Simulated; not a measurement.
# Fe(110) / 4.5 Å vacuum / Fe(110): current against voltage

How does Fe(110) / 4.5 Å vacuum / Fe(110) conduct as the bias rises, and where does the voltage fall?

Method: plane-wave DFT, PBE, PAW files, collinear spin; density and current solved under bias between two reservoirs (Landauer), atoms on ideal sites; PAW set soft_1.

## 1. Starting point

The cell holds 24 atoms: 24 Fe. Its edges and angles: a = 2.482 Å, b = 2.482 Å, c = 63.092 Å, α = 90.0°, β = 90.0°, γ = 109.5°. It derives from Fe. Regions: left lead, 12 atoms (12 Fe); right lead, 12 atoms (12 Fe). Vacuum lies along c.

## 2. Parallel moments

The density is solved on a 8×8 mesh with one point along the slab's normal, since vacuum closes the cell; the transmission takes a finer 22×22 mesh, because tunnelling weighs small parts of the zone. The current is taken at 300 K, and the energy step of 0.036 eV resolves that Fermi function; the density is filled with the wider smearing of 0.1 eV, which the coarser mesh needs. The outer part of each lead acts as a reservoir.

File input.yaml:

```yaml
crystal:
  lattice:
    - [1.43325, -2.0269215883, 0.0]
    - [1.43325, 2.0269215883, 0.0]
    - [0.0, 0.0, 63.092274942]
  atoms:
    - { symbol: Fe, position: [0.0, 0.0, 0.1109486067], spin: 3.0 }
    - { symbol: Fe, position: [0.5, 0.5, 0.1430749105], spin: 3.0 }
    - { symbol: Fe, position: [0.0, 0.0, 0.1752012142], spin: 3.0 }
    - { symbol: Fe, position: [0.5, 0.5, 0.2073275179], spin: 3.0 }
    - { symbol: Fe, position: [0.0, 0.0, 0.2394538217], spin: 3.0 }
    - { symbol: Fe, position: [0.5, 0.5, 0.2715801254], spin: 3.0 }
    - { symbol: Fe, position: [0.0, 0.0, 0.3037064292], spin: 3.0 }
    - { symbol: Fe, position: [0.5, 0.5, 0.3358327329], spin: 3.0 }
    - { symbol: Fe, position: [0.0, 0.0, 0.3679590366], spin: 3.0 }
    - { symbol: Fe, position: [0.5, 0.5, 0.4000853404], spin: 3.0 }
    - { symbol: Fe, position: [0.0, 0.0, 0.4322116441], spin: 3.0 }
    - { symbol: Fe, position: [0.5, 0.5, 0.4643379478], spin: 3.0 }
    - { symbol: Fe, position: [0.5, 0.5, 0.5356620522], spin: 3.0 }
    - { symbol: Fe, position: [0.0, 0.0, 0.5677883559], spin: 3.0 }
    - { symbol: Fe, position: [0.5, 0.5, 0.5999146596], spin: 3.0 }
    - { symbol: Fe, position: [0.0, 0.0, 0.6320409634], spin: 3.0 }
    - { symbol: Fe, position: [0.5, 0.5, 0.6641672671], spin: 3.0 }
    - { symbol: Fe, position: [0.0, 0.0, 0.6962935708], spin: 3.0 }
    - { symbol: Fe, position: [0.5, 0.5, 0.7284198746], spin: 3.0 }
    - { symbol: Fe, position: [0.0, 0.0, 0.7605461783], spin: 3.0 }
    - { symbol: Fe, position: [0.5, 0.5, 0.7926724821], spin: 3.0 }
    - { symbol: Fe, position: [0.0, 0.0, 0.8247987858], spin: 3.0 }
    - { symbol: Fe, position: [0.5, 0.5, 0.8569250895], spin: 3.0 }
    - { symbol: Fe, position: [0.0, 0.0, 0.8890513933], spin: 3.0 }
magnetization:
  spin_polarized: true
kpoints:
  mp_grid: { grid: [8, 8, 1] }
hamiltonian:
  xc: pbe
  pseudopotentials: { kind: paw, paw: { folder: soft_1 } }
scf:
  occupations: { method: fermi_dirac, width: 0.1 }
  max_iter: 80
output:
  current_voltage:
    leads: [[5, 7], [17, 19]]
    bias: [0.2, 0.5, 1.0]
    kmesh: [22, 22]
    de: 0.036
    electrode_ends: [11, 12]
  write_potential: true
  write_density: true
  volumetric_format: npy
```

Run with:

```sh
dft run input.yaml --threads 8 --pin off --max-ram 15360MiB --backend cpu --events-out ev --progress --plain --runs-dir out
```

Numbers of over 12 decimals in the logs are rounded to 6 here.

Log:

```text
Engine: dft, aarch64-unknown-linux-gnu
Pseudopotentials: kind: paw
Pseudopotential: Fe, paw, valence charge 16, recommended cutoff 420 eV (normal), soft_1/Fe.paw
Functional definition: PBE
  parameter kappa = 0.804
  parameter beta = 0.066725
  exchange = pbe_x(kappa = kappa, mu = beta*pi^2/3)
  correlation = pbe_c(beta = beta)
Crystal: 24 atoms, lattice volume = 366.577 Å³
Basis set: ecut = 420 eV, 7109 PW (Γ)
Bands: 274, of which v1, the nominal top of the filled ones, is band 192 counted from 1 (191 counted from 0)
Symmetry: 8 space group operations
Space group: Cmmm (ITA 65), of the structure as read, at distance tolerance 7.2e-5 Å
Magnetic group: BNS 65.481 (UNI 579), of the structure as read, at distance tolerance 7.2e-5 Å
k-points: 21 of 64
Non-local potential: Fe, projectors of the file, l = 0: 3, l = 1: 2, l = 2: 3, l = 3: 1
PAW form: soft (Blöchl's): semilocal exchange-correlation on the pseudo side does not see the compensation charge
PAW one-centre angular grid: Fe, 590 points (default); XC on 64 Gauss nodes
Initial density: superposition of atomic densities (neutral atoms: chi_scale 0, normalization atom)
Starting moments: Σ|m| = 72 μB on 24 of 24 sites
Initial wavefunctions: pseudopotential atomic-orbital guess
Functional: x = pbe(κ = 0.804, μ = 0.219515), c = pbe(β = 0.066725)
SCF iter   1: F=—  HF=-107526.708916 eV  |F-HF|=—  |Δ(HF+E_count)|=         —  Δρ=7.83e-2 (↑7.83e-2 ↓4.53e-2)  dr2=7.81e1  dr2_m=6.94e0  M=56.861 μB ∫|m|=57.732 μB  β_m=0.30  ethr=3.10e-3  ⟨swp⟩=6.6  Hψ=45199  notcnv=0  defer=846
Mixer restart at iter 1: flushing history
preconditioner: auto → LDOS  [metal: Δε(μ)=0.010 eV  Ē_g=7.841 eV  σ=0.100 eV  W_gap=0.03  n_scr=98 (ndim 8)  ℏωp=26.9 eV  f_vac=0.200  D(μ)=29.16/eV (n_scr^D=374)]
spin=Collinear: LDOS preconditioning applied to the charge; magnetization (m = ρ↑ − ρ↓) channel mixes plain (no charge-response kernel on spin).
SCF iter   2: F=—  HF=-107514.961456 eV  |F-HF|=—  |Δ(HF+E_count)|=    1.17e1  Δρ=2.26e-2 (↑1.48e-2 ↓2.26e-2)  dr2=1.08e1  dr2_m=8.81e-1  M=59.839 μB ∫|m|=61.299 μB  β_m=0.31  ethr=3.10e-3  ⟨swp⟩=3.0  Hψ=20839  notcnv=0  defer=1503
SCF iter   3: F=—  HF=-107521.185515 eV  |F-HF|=—  |Δ(HF+E_count)|=    6.22e0  Δρ=1.60e-2 (↑1.17e-2 ↓1.60e-2)  dr2=7.95e-1  dr2_m=5.73e-1  M=58.238 μB ∫|m|=60.005 μB  β_m=0.41  ethr=2.80e-3  ⟨swp⟩=2.5  Hψ=14363  notcnv=0  defer=1499
SCF iter   4: F=—  HF=-107526.142201 eV  |F-HF|=—  |Δ(HF+E_count)|=    4.96e0  Δρ=9.27e-3 (↑7.30e-3 ↓9.27e-3)  dr2=5.78e-1  dr2_m=2.03e-1  M=57.074 μB ∫|m|=59.394 μB  β_m=0.70  ethr=2.07e-4  ⟨swp⟩=3.5  Hψ=24031  notcnv=0  defer=1510
SCF iter   5: F=—  HF=-107528.109454 eV  |F-HF|=—  |Δ(HF+E_count)|=    1.97e0  Δρ=5.17e-3 (↑5.17e-3 ↓4.23e-3)  dr2=2.13e-1  dr2_m=1.40e-2  M=56.870 μB ∫|m|=59.638 μB  β_m=0.64  ethr=1.51e-4  ⟨swp⟩=2.0  Hψ=16927  notcnv=0  defer=1527
SCF iter   6: F=—  HF=-107528.285508 eV  |F-HF|=—  |Δ(HF+E_count)|=   1.76e-1  Δρ=1.96e-3 (↑1.96e-3 ↓1.71e-3)  dr2=1.06e-1  dr2_m=1.29e-3  M=56.501 μB ∫|m|=59.401 μB  β_m=0.60  ethr=5.55e-5  ⟨swp⟩=2.1  Hψ=18481  notcnv=0  defer=1539
SCF iter   7: F=—  HF=-107528.282543 eV  |F-HF|=—  |Δ(HF+E_count)|=   2.97e-3  Δρ=1.32e-3 (↑1.32e-3 ↓5.76e-4)  dr2=3.77e-2  dr2_m=1.84e-3  M=56.256 μB ∫|m|=59.198 μB  β_m=0.59  ethr=2.75e-5  ⟨swp⟩=2.0  Hψ=16950  notcnv=0  defer=1537
SCF iter   8: F=—  HF=-107528.281533 eV  |F-HF|=—  |Δ(HF+E_count)|=   1.01e-3  Δρ=1.14e-3 (↑1.14e-3 ↓3.11e-4)  dr2=4.84e-3  dr2_m=9.97e-4  M=56.175 μB ∫|m|=59.112 μB  β_m=0.52  ethr=9.82e-6  ⟨swp⟩=2.2  Hψ=14613  notcnv=0  defer=1539
SCF iter   9: F=—  HF=-107528.283094 eV  |F-HF|=—  |Δ(HF+E_count)|=   1.56e-3  Δρ=1.99e-4 (↑1.82e-4 ↓1.99e-4)  dr2=1.38e-4  dr2_m=9.55e-5  M=56.229 μB ∫|m|=59.152 μB  β_m=0.55  ethr=1.26e-6  ⟨swp⟩=3.0  Hψ=20889  notcnv=0  defer=1538
SCF iter  10: F=—  HF=-107528.283240 eV  |F-HF|=—  |Δ(HF+E_count)|=   1.46e-4  Δρ=1.31e-4 (↑1.31e-4 ↓8.82e-5)  dr2=2.47e-4  dr2_m=3.25e-5  M=56.224 μB ∫|m|=59.142 μB  β_m=0.59  ethr=3.59e-8  ⟨swp⟩=2.3  Hψ=17693  notcnv=0  defer=1538
SCF iter  11: F=—  HF=-107528.283321 eV  |F-HF|=—  |Δ(HF+E_count)|=   8.10e-5  Δρ=1.02e-4 (↑1.02e-4 ↓2.13e-5)  dr2=5.53e-5  dr2_m=8.73e-6  M=56.214 μB ∫|m|=59.130 μB  β_m=0.76  ethr=3.59e-8  ⟨swp⟩=1.8  Hψ=12352  notcnv=0  defer=1538
SCF iter  12: F=—  HF=-107528.283351 eV  |F-HF|=—  |Δ(HF+E_count)|=   2.96e-5  Δρ=6.67e-5 (↑6.67e-5 ↓1.99e-5)  dr2=2.93e-5  dr2_m=2.79e-6  M=56.221 μB ∫|m|=59.133 μB  β_m=0.56  ethr=1.44e-8  ⟨swp⟩=2.1  Hψ=18496  notcnv=0  defer=1537
SCF iter  13: F=—  HF=-107528.283343 eV  |F-HF|=—  |Δ(HF+E_count)|=   7.25e-6  Δρ=1.36e-5 (↑1.36e-5 ↓1.18e-5)  dr2=1.18e-6  dr2_m=2.43e-7  M=56.221 μB ∫|m|=59.133 μB  β_m=0.62  ethr=7.62e-9  ⟨swp⟩=2.1  Hψ=16133  notcnv=0  defer=1538
SCF iter  14: F=—  HF=-107528.283345 eV  |F-HF|=—  |Δ(HF+E_count)|=   1.70e-6  Δρ=8.12e-6 (↑8.12e-6 ↓4.57e-6)  dr2=3.36e-7  dr2_m=9.17e-8  M=56.219 μB ∫|m|=59.132 μB  β_m=0.64  ethr=3.08e-10  ⟨swp⟩=3.2  Hψ=22374  notcnv=0  defer=1538
SCF iter  15: F=—  HF=-107528.283345 eV  |F-HF|=—  |Δ(HF+E_count)|=   9.03e-8  Δρ=6.65e-6 (↑6.65e-6 ↓2.95e-6)  dr2=4.07e-7  dr2_m=2.82e-8  M=56.219 μB ∫|m|=59.132 μB  β_m=0.55  ethr=8.75e-11  ⟨swp⟩=2.4  Hψ=19251  notcnv=0  defer=1538
SCF iter  16: F=—  HF=-107528.283345 eV  |F-HF|=—  |Δ(HF+E_count)|=   6.56e-9  Δρ=1.08e-6 (↑1.08e-6 ↓7.48e-7)  dr2=2.74e-8  dr2_m=1.20e-9  M=56.219 μB ∫|m|=59.131 μB  β_m=0.59  ethr=8.75e-11  ⟨swp⟩=2.1  Hψ=17018  notcnv=0  defer=1538
SCF iter  17: F=—  HF=-107528.283345 eV  |F-HF|=—  |Δ(HF+E_count)|=   3.73e-9  Δρ=1.45e-6 (↑1.45e-6 ↓8.93e-7)  dr2=4.72e-7  dr2_m=7.05e-10  M=56.219 μB ∫|m|=59.131 μB  β_m=0.55  ethr=7.14e-12  ⟨swp⟩=2.3  Hψ=16722  notcnv=0  defer=1538
SCF iter  18: F=-107528.283345 eV  HF=-107528.283345 eV  |F-HF|=4.61e-8  |Δ(HF+E_count)|=   1.80e-9  Δρ=4.70e-7 (↑4.70e-7 ↓3.39e-7)  dr2=4.58e-8  dr2_m=1.09e-10  M=56.219 μB ∫|m|=59.131 μB  ethr=7.14e-12  ⟨swp⟩=11.7  Hψ=56529  notcnv=0
SCF 1 converged in 18 iterations: F = -107528.283345 eV  dr2 = 4.58e-8
  greatest PAW one-centre occupation: 1.001 electrons in one spin orbital (limit 2), on the Fe atom at site 12 (counted from 0), in its partial waves of l = 1
bias +0 V, iteration  1: dr2 1.90e-1 eV, mean Fermi level 12.5952 eV
bias +0 V, iteration  2: dr2 9.48e-2 eV, mean Fermi level 12.5978 eV
bias +0 V, iteration  3: dr2 2.29e-3 eV, mean Fermi level 12.5938 eV
bias +0 V, iteration  4: dr2 1.01e-3 eV, mean Fermi level 12.5981 eV
bias +0 V, iteration  5: dr2 2.38e-4 eV, mean Fermi level 12.5972 eV
bias +0 V, iteration  6: dr2 1.57e-4 eV, mean Fermi level 12.5985 eV
bias +0 V, iteration  7: dr2 2.62e-5 eV, mean Fermi level 12.5976 eV
bias +0 V, iteration  8: dr2 8.32e-6 eV, mean Fermi level 12.5981 eV
bias +0 V, iteration  9: dr2 8.67e-6 eV, mean Fermi level 12.5982 eV
bias +0 V, iteration 10: dr2 5.35e-6 eV, mean Fermi level 12.5982 eV
bias +0 V, iteration 11: dr2 1.68e-6 eV, mean Fermi level 12.5982 eV
bias +0 V, iteration 12: dr2 1.73e-7 eV, mean Fermi level 12.5982 eV
bias +0 V, iteration 13: dr2 1.50e-7 eV, mean Fermi level 12.5982 eV
bias +0 V, iteration 14: dr2 7.02e-8 eV, mean Fermi level 12.5982 eV
bias +0.2 V, iteration  1: dr2 1.75e2 eV, mean Fermi level 12.6043 eV
bias +0.2 V, iteration  2: dr2 3.49e1 eV, mean Fermi level 12.5984 eV
bias +0.2 V, iteration  3: dr2 6.72e-2 eV, mean Fermi level 12.6014 eV
bias +0.2 V, iteration  4: dr2 1.37e-1 eV, mean Fermi level 12.5929 eV
bias +0.2 V, iteration  5: dr2 7.87e-2 eV, mean Fermi level 12.6031 eV
bias +0.2 V, iteration  6: dr2 8.04e-2 eV, mean Fermi level 12.5974 eV
bias +0.2 V, iteration  7: dr2 8.60e-3 eV, mean Fermi level 12.5983 eV
bias +0.2 V, iteration  8: dr2 2.86e-3 eV, mean Fermi level 12.5986 eV
bias +0.2 V, iteration  9: dr2 5.76e-4 eV, mean Fermi level 12.5988 eV
bias +0.2 V, iteration 10: dr2 1.15e-3 eV, mean Fermi level 12.5986 eV
bias +0.2 V, iteration 11: dr2 9.06e-4 eV, mean Fermi level 12.5986 eV
bias +0.2 V, iteration 12: dr2 3.06e-5 eV, mean Fermi level 12.5985 eV
bias +0.2 V, iteration 13: dr2 2.30e-6 eV, mean Fermi level 12.5985 eV
bias +0.2 V, iteration 14: dr2 6.47e-6 eV, mean Fermi level 12.5985 eV
bias +0.2 V, iteration 15: dr2 2.78e-6 eV, mean Fermi level 12.5986 eV
bias +0.2 V, iteration 16: dr2 1.03e-6 eV, mean Fermi level 12.5985 eV
bias +0.2 V, iteration 17: dr2 7.03e-8 eV, mean Fermi level 12.5986 eV
bias +0.5 V, iteration  1: dr2 4.84e1 eV, mean Fermi level 12.6018 eV
bias +0.5 V, iteration  2: dr2 1.25e1 eV, mean Fermi level 12.5969 eV
bias +0.5 V, iteration  3: dr2 6.63e-2 eV, mean Fermi level 12.6018 eV
bias +0.5 V, iteration  4: dr2 5.64e-2 eV, mean Fermi level 12.5902 eV
bias +0.5 V, iteration  5: dr2 2.56e-2 eV, mean Fermi level 12.6040 eV
bias +0.5 V, iteration  6: dr2 2.31e-3 eV, mean Fermi level 12.6000 eV
bias +0.5 V, iteration  7: dr2 3.06e-4 eV, mean Fermi level 12.5990 eV
bias +0.5 V, iteration  8: dr2 4.01e-4 eV, mean Fermi level 12.5992 eV
bias +0.5 V, iteration  9: dr2 1.48e-4 eV, mean Fermi level 12.5995 eV
bias +0.5 V, iteration 10: dr2 8.43e-5 eV, mean Fermi level 12.5995 eV
bias +0.5 V, iteration 11: dr2 5.11e-5 eV, mean Fermi level 12.5993 eV
bias +0.5 V, iteration 12: dr2 1.84e-4 eV, mean Fermi level 12.5992 eV
bias +0.5 V, iteration 13: dr2 3.73e-5 eV, mean Fermi level 12.5993 eV
bias +0.5 V, iteration 14: dr2 8.82e-7 eV, mean Fermi level 12.5993 eV
bias +0.5 V, iteration 15: dr2 3.31e-6 eV, mean Fermi level 12.5993 eV
bias +0.5 V, iteration 16: dr2 7.78e-8 eV, mean Fermi level 12.5993 eV
bias +1 V, iteration  1: dr2 1.24e-1 eV, mean Fermi level 12.6021 eV
bias +1 V, iteration  2: dr2 3.87e-2 eV, mean Fermi level 12.6024 eV
bias +1 V, iteration  3: dr2 7.06e-3 eV, mean Fermi level 12.6021 eV
bias +1 V, iteration  4: dr2 2.91e-3 eV, mean Fermi level 12.6024 eV
bias +1 V, iteration  5: dr2 1.56e-3 eV, mean Fermi level 12.6022 eV
bias +1 V, iteration  6: dr2 2.94e-4 eV, mean Fermi level 12.6023 eV
bias +1 V, iteration  7: dr2 6.93e-4 eV, mean Fermi level 12.6024 eV
bias +1 V, iteration  8: dr2 7.64e-5 eV, mean Fermi level 12.6024 eV
bias +1 V, iteration  9: dr2 7.33e-5 eV, mean Fermi level 12.6024 eV
bias +1 V, iteration 10: dr2 1.54e-5 eV, mean Fermi level 12.6024 eV
bias +1 V, iteration 11: dr2 1.02e-5 eV, mean Fermi level 12.6024 eV
bias +1 V, iteration 12: dr2 3.33e-6 eV, mean Fermi level 12.6024 eV
bias +1 V, iteration 13: dr2 1.47e-6 eV, mean Fermi level 12.6024 eV
bias +1 V, iteration 14: dr2 1.79e-7 eV, mean Fermi level 12.6024 eV
bias +1 V, iteration 15: dr2 5.20e-7 eV, mean Fermi level 12.6024 eV
bias +1 V, iteration 16: dr2 6.47e-8 eV, mean Fermi level 12.6024 eV
transmission: 905 of 9044 steps passed
transmission: 1814 of 9044 steps passed
[...]
transmission: 9044 of 9044 steps passed
WARN: The output density's exchange-correlation potential varies sharply where the density is thin. Do not read a vacuum level from v_tot or v_xc, or from such a field of the output density. On a cell that repeats whose density bears no net charge and no dipole along the vacuum's axis use v_es (v_loc + v_h of the components); under efield.dipole_correction with no amplitude use v_es + v_field, which holds any externa [...]
SCF converged after 18 iterations
Magnetization: 56.2191 μB (220.1095 up, 163.8905 down)
Absolute magnetization: 59.1344 μB (∫|ρ↑−ρ↓|, with the PAW one-centre terms)
Spin contamination: 1.0388 ħ² per cell (⟨S²⟩ above its minimum at these occupations)
Per-site moments (μB) at R_I (Å): [(2.650117, 1.024016), (2.416270, 1.024015), (2.316335, 1.024015), (2.295375, 1.024015), (2.297527, 1.024015), (2.304577, 1.024015), (2.303291, 1.024015), (2.297262, 1.024015), (2.295032, 1.024015), (2.315592, 1.024015), (2.416849, 1.024015), (2.672012, 1.024015), (2.672012, 1.024015), (2.416849, 1.024015), (2.315592, 1.024015), (2.295032, 1.024015), (2.297262, 1.024015), (2.303291, 1.024015), (2.304577, 1.024015), (2.297527, 1.024015), (2.295375, 1.024015), (2.316335, 1.024015), (2.416270, 1.024015), (2.650117, 1.024016)]
Free energy (F): -107528.283345 eV
Harris-Foulkes:  -107528.283345 eV  (|F-HF|=4.61e-8)
Internal energy: -107527.395940 eV  (E = F + TS)
E sigma→0 (E₀):  -107527.839643 eV
Entropy (-TS):   -0.887405 eV (-36.975 meV/atom)
Fermi energy:    12.591466 eV
--- Per-component energies (eV) ---
  E_band       = -7326.256291
  E_kinetic    = 7904.393959
  E_local      = -784365.568854  (includes V_loc(G=0)·N_el)
  E_nonlocal   = 6961.827339
  E_hartree    = 386690.607143
  E_xc         = -2641.870556
  E_vxc        = -3392.588562  (∫ρ·V_xc dr)
  E_paw        = -33173.326519  (= ΣΔE_a)
  E_vpaw       = -7815.718604  (= ΣTr[D̂ρ^β])
  E_aug_tail   = -0.025568  (compensation charges beyond the density's cutoff)
  E_ewald      = 311096.567115
  E_smearing   = -0.887405  (= −TS)
  E_closure    = -0.000000  (closes the sum)
  Σ components = -107528.283345   (vs F -107528.283345, Δ=0.00e0)
--- Band table (eV; the first three rows and the last of 42) ---
  k-point 0 ↑: bands = [... 188 lower, 11.4295, 11.4307, 11.4412, 11.4413, 11.4596, 11.4596, 11.4679, 11.4716, ... 78 higher]
  k-point 1 ↑: bands = [... 188 lower, 11.3167, 11.3208, 11.3679, 11.3721, 11.3753, 11.3823, 11.3849, 11.3875, ... 78 higher]
  k-point 2 ↑: bands = [... 188 lower, 11.3726, 11.3827, 11.4114, 11.4178, 11.4291, 11.4443, 11.4491, 11.4519, ... 78 higher]
  k-point 20 ↓: bands = [... 188 lower, 14.7457, 14.7560, 14.8636, 14.8641, 14.8905, 14.8941, 14.9468, 14.9468, ... 78 higher]
--- Current–voltage curve ---
  leads      : [5, 7] from 7.00 to 29.30 and [17, 19] from 33.80 to 56.09 Å, reservoirs outside 21.19 and 41.90
  electrodes : end at 29.30 and 33.80 Å
  density    : 289 bands, filled at a thermal energy of 1.000e-1 eV; current at 300 K
  bias (V)   current (A)   every other point   every other energy   edges, levels   drop (V)   electrons moved   misfit (meV)   iterations
        +0      0.0000e0            0.0000e0             0.0000e0        0.0000e0     +0.000            0.00e0           44.0   14
      +0.2     1.3772e-6           1.4934e-6            1.3755e-6       1.7943e-8     +0.188           1.30e-3           53.5   17
      +0.5     3.2310e-6           3.0983e-6            3.2350e-6       1.3714e-8     +0.469           4.50e-3           56.0   16
        +1     6.9108e-6           6.8376e-6            6.9065e-6       5.8157e-8     +0.940           9.26e-3           72.8   16
  At 0 V the conductance is 8.4407e-6 S, 1.4527e14 S/m².
```

Wall time 38 min (8 threads of Arm Neoverse V2, shared host); peak memory 7.6 GiB.

Numbers from this step:

* free energy: -107528.2833 eV
* energy at zero smearing: -107527.8396 eV
* Fermi energy: 12.59 eV
* magnetization: 56.22 μB
* absolute magnetization: 59.13 μB
* conductance at 0 V: 1.45e14 S/m²
* conductance at 0 V per cell: 0.1089 G₀
* current at 0.2 V: 1.38e-6 A
* voltage drop at 0.2 V: 0.1883 V
* current at 0.5 V: 3.23e-6 A
* voltage drop at 0.5 V: 0.4689 V
* current at 1 V: 6.91e-6 A
* voltage drop at 1 V: 0.9401 V
* cell area: 5.810 Å²
* I/V at the lowest positive bias, per cell: 0.08887 G₀

Cell area 5.810 Å². The current through one cell by bias:

| bias (V) | I (μA) | current ampere up (μA) | current_ampere down (μA) |
| --- | --- | --- | --- |
| 0.000 | 0 | 0 | 0 |
| 0.200 | 1.38 | 1.09 | 0.286 |
| 0.500 | 3.23 | 2.69 | 0.545 |
| 1.000 | 6.91 | 5.18 | 1.73 |

Curves for up to five of the biases; the window between the two Fermi levels is ±V/2. Table of transmission per spin, zone mean, spin up by energy, zero at the mean Fermi level; read off at these points:

| energy (eV) | 0 V | 0.2 V | 0.5 V | 1 V |
| --- | --- | --- | --- | --- |
| -0.792 | - | - | - | 0.106 |
| -0.684 | - | - | - | 0.0706 |
| -0.576 | - | - | - | 0.0912 |
| -0.468 | - | - | 0.106 | 0.0995 |
| -0.324 | - | 0.124 | 0.123 | 0.109 |
| -0.216 | 0.136 | 0.130 | 0.129 | 0.119 |
| -0.180 | 0.138 | 0.131 | 0.131 | 0.127 |
| -0.108 | 0.138 | 0.140 | 0.132 | 0.129 |
| 0.000 | 0.141 | 0.142 | 0.136 | 0.138 |
| 0.108 | 0.145 | 0.146 | 0.144 | 0.142 |
| 0.216 | 0.152 | 0.151 | 0.151 | 0.150 |
| 0.324 | - | 0.157 | 0.155 | 0.150 |
| 0.468 | - | - | 0.164 | 0.159 |
| 0.576 | - | - | - | 0.160 |
| 0.684 | - | - | - | 0.167 |
| 0.792 | - | - | - | 0.175 |

Curves for up to five of the biases; the window between the two Fermi levels is ±V/2. The transmission per spin, zone mean, spin down by energy, zero at the mean Fermi level; read off at these points:

| energy (eV) | 0 V | 0.2 V | 0.5 V | 1 V |
| --- | --- | --- | --- | --- |
| -0.792 | - | - | - | 0.0272 |
| -0.720 | - | - | - | 0.0263 |
| -0.648 | - | - | - | 0.0197 |
| -0.540 | - | - | 0.0707 | 0.0194 |
| -0.468 | - | - | 0.0698 | 0.0176 |
| -0.396 | - | - | 0.0470 | 0.0344 |
| -0.324 | - | 0.0887 | 0.0478 | 0.0402 |
| -0.252 | 0.112 | 0.0520 | 0.0361 | 0.0392 |
| -0.144 | 0.0761 | 0.0482 | 0.0325 | 0.0598 |
| -0.072 | 0.0671 | 0.0459 | 0.0323 | 0.0623 |
| 0.000 | 0.0864 | 0.0312 | 0.0320 | 0.0714 |
| 0.072 | 0.0763 | 0.0330 | 0.0309 | 0.0693 |
| 0.144 | 0.0487 | 0.0339 | 0.0185 | 0.0605 |
| 0.252 | 0.0644 | 0.0414 | 0.0165 | 0.0347 |
| 0.324 | - | 0.0547 | 0.0239 | 0.0320 |
| 0.396 | - | - | 0.0338 | 0.0290 |
| 0.468 | - | - | 0.0521 | 0.0348 |
| 0.540 | - | - | 0.0677 | 0.0239 |
| 0.648 | - | - | - | 0.0508 |
| 0.720 | - | - | - | 0.0738 |
| 0.792 | - | - | - | 0.0876 |

Open channels of the leads at 0 V, zone mean against energy, zero at the Fermi level:

| energy (eV) | channels left up | channels_left down | channels right up | channels_right down |
| --- | --- | --- | --- | --- |
| -0.288 | 1.43 | 0.829 | 1.43 | 0.829 |
| -0.252 | 1.47 | 0.711 | 1.47 | 0.711 |
| -0.216 | 1.5 | 0.711 | 1.5 | 0.711 |
| -0.180 | 1.47 | 0.686 | 1.47 | 0.686 |
| -0.144 | 1.42 | 0.620 | 1.42 | 0.620 |
| -0.108 | 1.39 | 0.649 | 1.39 | 0.649 |
| -0.072 | 1.38 | 0.632 | 1.38 | 0.632 |
| -0.036 | 1.36 | 0.595 | 1.36 | 0.595 |
| 0.000 | 1.30 | 0.550 | 1.30 | 0.550 |
| 0.036 | 1.26 | 0.492 | 1.26 | 0.492 |
| 0.072 | 1.10 | 0.517 | 1.10 | 0.517 |
| 0.108 | 0.981 | 0.446 | 0.981 | 0.446 |
| 0.144 | 0.915 | 0.504 | 0.915 | 0.504 |
| 0.180 | 0.835 | 0.525 | 0.835 | 0.525 |
| 0.216 | 0.775 | 0.525 | 0.775 | 0.525 |
| 0.252 | 0.709 | 0.521 | 0.709 | 0.521 |
| 0.288 | 0.688 | 0.521 | 0.688 | 0.521 |

[end of part 1 of 2]

[Logs are printed without paths, hosts, clocks, repeated set-up lines and the standing remarks that a program may print on its own settings, such as how far it seeks lower states.]

[Hosts, paths, dates, database ids (printed as entryN), source tags and the programs' standing remarks are cut or masked in the printed files.]
